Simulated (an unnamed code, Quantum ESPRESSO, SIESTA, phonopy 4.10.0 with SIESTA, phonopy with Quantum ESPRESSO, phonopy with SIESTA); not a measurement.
# RbHgH3 (Pm-3m): frozen phonons in the unit cell, part 2 of 2

Aim: the zone-centre modes of RbHgH3 (Pm-3m) from the forces on displaced atoms, in more than one program.

Quantum ESPRESSO 7.5; DFT LDA, scalar-relativistic, plane waves, JTH PAW pseudopotentials (first level; the others are named where they enter).

So far. Step 5 (From forces to phonons, Quantum ESPRESSO LDA (own cell)): The lowest optical mode at Γ lies at 96 cm⁻¹. Step 6 (Displaced cells, SIESTA LDA DZP): The largest force components lie between 0.047 and 0.070 eV/Å.

The structure was built from a prototype and need not be the compound's stable phase.

### 7. From forces to phonons, SIESTA LDA DZP

Level of this step: DFT LDA, numerical atomic orbitals (DZP), PseudoDojo norm-conserving pseudopotentials converted to PSML (phonopy 4.10.0 with SIESTA).

phonons.py reads:

```python
import numpy as np
import phonopy

ph = phonopy.load('phonopy_disp.yaml', produce_fc=False, is_nac=False)
f = np.load('forces.npy')
ph.forces = f - f.mean(axis=1, keepdims=True)
ph.produce_force_constants()
ph.symmetrize_force_constants()
ph.run_qpoints([[0, 0, 0]])
print('THz', np.round(ph.qpoints.frequencies[0], 3))
ph.set_irreps([0, 0, 0], degeneracy_tolerance=0.05)
ph.show_irreps()
```

Command:

```console
$ python phonons.py
```

The program printed:

```text
THz [-0.     0.     0.     2.898  2.898  2.898 17.71  17.71  17.71  21.772
 21.772 21.772 31.693 31.693 31.693]

-------------------------------
  Irreducible representations
-------------------------------
q-point: [0. 0. 0.]
Point group: m-3m
Point group at q-point: m-3m

Original rotation matrices:

     1         2         3         4         5         6
 --------  --------  --------  --------  --------  --------
  1  0  0  -1  0  0   0 -1  0   0  1  0  -1  0  0   1  0  0
  0  1  0   0 -1  0   1  0  0  -1  0  0   0 -1  0   0  1  0
  0  0  1   0  0 -1   0  0  1   0  0 -1   0  0  1   0  0 -1

     7         8         9        10        11        12
 --------  --------  --------  --------  --------  --------
  0  1  0   0 -1  0   1  0  0  -1  0  0   0 -1  0   0  1  0
 -1  0  0   1  0  0   0 -1  0   0  1  0  -1  0  0   1  0  0
  0  0  1   0  0 -1   0  0 -1   0  0  1   0  0 -1   0  0  1

    13        14        15        16        17        18
 --------  --------  --------  --------  --------  --------
 -1  0  0   1  0  0   0  1  0   0 -1  0   0  0  1   0  0 -1
  0  1  0   0 -1  0   1  0  0  -1  0  0   1  0  0  -1  0  0
  0  0 -1   0  0  1   0  0 -1   0  0  1   0  1  0   0 -1  0

    19        20        21        22        23        24
 --------  --------  --------  --------  --------  --------
  0  0  1   0  0 -1   0  0  1   0  0 -1   0  0  1   0  0 -1
  0 -1  0   0  1  0  -1  0  0   1  0  0   0  1  0   0 -1  0
  1  0  0  -1  0  0   0 -1  0   0  1  0  -1  0  0   1  0  0

    25        26        27        28        29        30
 --------  --------  --------  --------  --------  --------
  0  0 -1   0  0  1   0  0 -1   0  0  1   0  0 -1   0  0  1
  1  0  0  -1  0  0   0 -1  0   0  1  0  -1  0  0   1  0  0
  0 -1  0   0  1  0  -1  0  0   1  0  0   0  1  0   0 -1  0

    31        32        33        34        35        36
 --------  --------  --------  --------  --------  --------
  0  0 -1   0  0  1   0  1  0   0 -1  0   1  0  0  -1  0  0
[...]
37        38        39        40        41        42
 --------  --------  --------  --------  --------  --------
[...]
43        44        45        46        47        48
 --------  --------  --------  --------  --------  --------
[...]
Transformation matrix:

 1.000  0.000  0.000
 0.000  1.000  0.000
 0.000  0.000  1.000

Rotation matrices after transformation matrix:

     E         i        C4        S4       C4^2       sgh
 --------  --------  --------  --------  --------  --------
[...]
C4        S4       C4^2       sgh       C2        sgd
 --------  --------  --------  --------  --------  --------
[...]
C4^2       sgh       C2        sgd       C3        S6
 --------  --------  --------  --------  --------  --------
[...]
C2        sgd       C3        S6        C4        S4
 --------  --------  --------  --------  --------  --------
[...]
C3        S6        C2        sgd       C3        S6
 --------  --------  --------  --------  --------  --------
[...]
C4        S4        C3        S6        C4        S4
 --------  --------  --------  --------  --------  --------
[...]
0  1  0   0 -1  0   0  0  1   0  0 -1   0  0  1   0  0 -1
  1  0  0  -1  0  0   1  0  0  -1  0  0   0 -1  0   0  1  0

    C3        S6        C2        sgd       C3        S6
 --------  --------  --------  --------  --------  --------
  0 -1  0   0  1  0  -1  0  0   1  0  0   0 -1  0   0  1  0
  0  0  1   0  0 -1   0  0  1   0  0 -1   0  0 -1   0  0  1
 -1  0  0   1  0  0   0  1  0   0 -1  0   1  0  0  -1  0  0

    C2        sgd       C3        S6        C4        S4
 --------  --------  --------  --------  --------  --------
 -1  0  0   1  0  0   0  1  0   0 -1  0   1  0  0  -1  0  0
  0  0 -1   0  0  1   0  0 -1   0  0  1   0  0 -1   0  0  1
  0 -1  0   0  1  0  -1  0  0   1  0  0   0  1  0   0 -1  0

Character table:

  1 (   0.000): T1u
    ( 3,   0.0) ( 3, 180.0) ( 1,   0.0) ( 1, 180.0) ( 1, 180.0) ( 1,   0.0)
    ( 1,   0.0) ( 1, 180.0) ( 1, 180.0) ( 1,   0.0) ( 1, 180.0) ( 1,   0.0)
    ( 1, 180.0) ( 1,   0.0) ( 1, 180.0) ( 1,   0.0) ( 0,   0.0) ( 0,   0.0)
    ( 1, 180.0) ( 1,   0.0) ( 0,   0.0) ( 0,   0.0) ( 1,   0.0) ( 1, 180.0)
    ( 0,   0.0) ( 0,   0.0) ( 1, 180.0) ( 1,   0.0) ( 0,   0.0) ( 0,   0.0)
    ( 1,   0.0) ( 1, 180.0) ( 0,   0.0) ( 0,   0.0) ( 1,   0.0) ( 1, 180.0)
    ( 0,   0.0) ( 0,   0.0) ( 1, 180.0) ( 1,   0.0) ( 0,   0.0) ( 0,   0.0)
    ( 1, 180.0) ( 1,   0.0) ( 0,   0.0) ( 0,   0.0) ( 1,   0.0) ( 1, 180.0)

  4 (   2.898): T1u
    ( 3,   0.0) ( 3, 180.0) ( 1,   0.0) ( 1, 180.0) ( 1, 180.0) ( 1,   0.0)
    ( 1,   0.0) ( 1, 180.0) ( 1, 180.0) ( 1,   0.0) ( 1, 180.0) ( 1,   0.0)
    ( 1, 180.0) ( 1,   0.0) ( 1, 180.0) ( 1,   0.0) ( 0,   0.0) ( 0,   0.0)
    ( 1, 180.0) ( 1,   0.0) ( 0,   0.0) ( 0,   0.0) ( 1,   0.0) ( 1, 180.0)
    ( 0,   0.0) ( 0,   0.0) ( 1, 180.0) ( 1,   0.0) ( 0,   0.0) ( 0,   0.0)
    ( 1,   0.0) ( 1, 180.0) ( 0,   0.0) ( 0,   0.0) ( 1,   0.0) ( 1, 180.0)
    ( 0,   0.0) ( 0,   0.0) ( 1, 180.0) ( 1,   0.0) ( 0,   0.0) ( 0,   0.0)
    ( 1, 180.0) ( 1,   0.0) ( 0,   0.0) ( 0,   0.0) ( 1,   0.0) ( 1, 180.0)

  7 (  17.710): T1u
[...]
10 (  21.772): T2u
[...]
13 (  31.693): T1u
    ( 3,   0.0) ( 3, 180.0) ( 1,   0.0) ( 1, 180.0) ( 1, 180.0) ( 1,   0.0)
    ( 1,   0.0) ( 1, 180.0) ( 1, 180.0) ( 1,   0.0) ( 1, 180.0) ( 1,   0.0)
    ( 1, 180.0) ( 1,   0.0) ( 1, 180.0) ( 1,   0.0) ( 0,   0.0) ( 0,   0.0)
    ( 1, 180.0) ( 1,   0.0) ( 0,   0.0) ( 0,   0.0) ( 1,   0.0) ( 1, 180.0)
    ( 0,   0.0) ( 0,   0.0) ( 1, 180.0) ( 1,   0.0) ( 0,   0.0) ( 0,   0.0)
    ( 1,   0.0) ( 1, 180.0) ( 0,   0.0) ( 0,   0.0) ( 1,   0.0) ( 1, 180.0)
    ( 0,   0.0) ( 0,   0.0) ( 1, 180.0) ( 1,   0.0) ( 0,   0.0) ( 0,   0.0)
    ( 1, 180.0) ( 1,   0.0) ( 0,   0.0) ( 0,   0.0) ( 1,   0.0) ( 1, 180.0)
```

Worked out from the results:

- highest optical zone-centre mode (no LO-TO term): 1057 cm⁻¹
- lowest optical zone-centre mode: 96.68 cm⁻¹

No LO-TO term; unit eigenvectors of the mass-weighted matrix. The modes at Γ (shares of kinetic energy by element, %):

```csv
mode,frequency (cm⁻¹),symmetry,Rb %,Hg %,H %
1,0.0,T1u,30,69,1
2,0.0,T1u,30,69,1
3,0.0,T1u,30,69,1
4,96.7,T1u,69,30,1
5,96.7,T1u,69,30,1
6,96.7,T1u,69,30,1
7,590.7,T1u,1,0,98
8,590.7,T1u,1,0,98
9,590.7,T1u,1,0,98
10,726.2,T2u,0,0,100
11,726.2,T2u,0,0,100
12,726.2,T2u,0,0,100
13,1057.2,T1u,0,0,100
14,1057.2,T1u,0,0,100
15,1057.2,T1u,0,0,100
```

The highest optical mode goes from 1017 cm⁻¹ in the first level to 1057 cm⁻¹ in the same cell.

### 8. Side by side: Quantum ESPRESSO LDA JTH PAW 40 (own cell) and SIESTA LDA DZP

Both runs label their modes, so like is set beside like.

Worked out from the results:

```yaml
root_mean_square_difference: 33.36 cm⁻¹
largest_difference: 47.25 cm⁻¹
```

Optical modes, paired by symmetry label. Frequencies side by side, by row:

```csv
q (reciprocal lattice),mode,Quantum ESPRESSO LDA JTH PAW 40 (own cell) (cm⁻¹),SIESTA LDA DZP (cm⁻¹)
0 0 0,4,96.49,96.68
0 0 0,5,96.49,96.68
0 0 0,6,96.49,96.68
0 0 0,7,565.8,590.7
0 0 0,8,565.8,590.7
0 0 0,9,565.8,590.7
0 0 0,10,679,726.2
0 0 0,11,679,726.2
0 0 0,12,679,726.2
0 0 0,13,1017,1057
0 0 0,14,1017,1057
0 0 0,15,1017,1057
```

The largest difference on the solved modes is 47.2 cm⁻¹, 4.6 % of the first level's highest frequency, on a mode that goes from 679 to 726 cm⁻¹.

### 9. The ladder

Results are set side by side.

Optical modes at the zone centre, no LO-TO term. Levels:

```csv
level,volume (Å³/atom),highest (cm⁻¹),median (cm⁻¹),lowest optical (cm⁻¹),imaginary modes
Quantum ESPRESSO LDA JTH PAW 40 (own cell),13.51,1017,622.4,96.5,0
SIESTA LDA DZP,13.51,1057,658.5,96.7,0
```

The highest mode spans 1017.2 to 1057.2 cm⁻¹ over the rows.

### 10. Outcome

```json
{"space group after relaxation": "Pm-3m", "highest and lowest optical mode, Quantum ESPRESSO LDA JTH PAW 40 (own cell)": "1017 and 96 cm⁻¹", "highest and lowest optical mode, SIESTA LDA DZP": "1057 and 97 cm⁻¹", "highest optical zone-centre mode (no LO-TO term) (first level)": "1017 cm⁻¹"}
```

**Reading.** With Quantum ESPRESSO LDA the optical modes of RbHgH3 at the zone centre run from 96 to 1017 cm⁻¹, so it is stable at Γ. In the first level's cell, SIESTA LDA DZP misses Quantum ESPRESSO LDA JTH PAW 40 by 3.3 % of its highest frequency (root mean square). The levels ran on unlike k meshes (10×10×10 and 8×8×8), which enters the differences in a metal. No row of the table has an imaginary mode at the zone centre; other wavevectors were not solved. These are harmonic frequencies at zero temperature: anharmonic shifts and linewidths and thermal expansion are left out. Spin-orbit coupling is left out, which can matter for the heavy elements here. In a metal the frequencies hang on the k mesh and the smearing, most of all near Kohn anomalies. The unnamed code's run uses PAW files made for PBE under another functional. The structure is a hypothetical one, built on a prototype. The electrons are smeared by 0.1 eV in the forces, which acts like an electron temperature; in a metal or semimetal, modes can move by several per cent with it and with the k mesh.

Measured cost of this study's runs, whether or not they are used above (LDA, RbHgH3, 5 atoms), all on 4 threads of Arm Neoverse V1, shared host:

| program | run | k-mesh | cutoff | basis | supercell | wall time |
| --- | --- | --- | --- | --- | --- | --- |
| unnamed code | SCF | 4×4×4 | 420 eV | – | – | 1.1 s |

[Host names and launcher messages were left out of these logs when they were recorded.]

[Logs are printed without paths, hosts, clocks, repeated set-up lines and the standing remarks that a program may print on its own settings, such as how far it seeks lower states.]

[Hosts, paths, dates, database ids (printed as entryN), source tags and the programs' standing remarks are cut or masked in the printed files.]
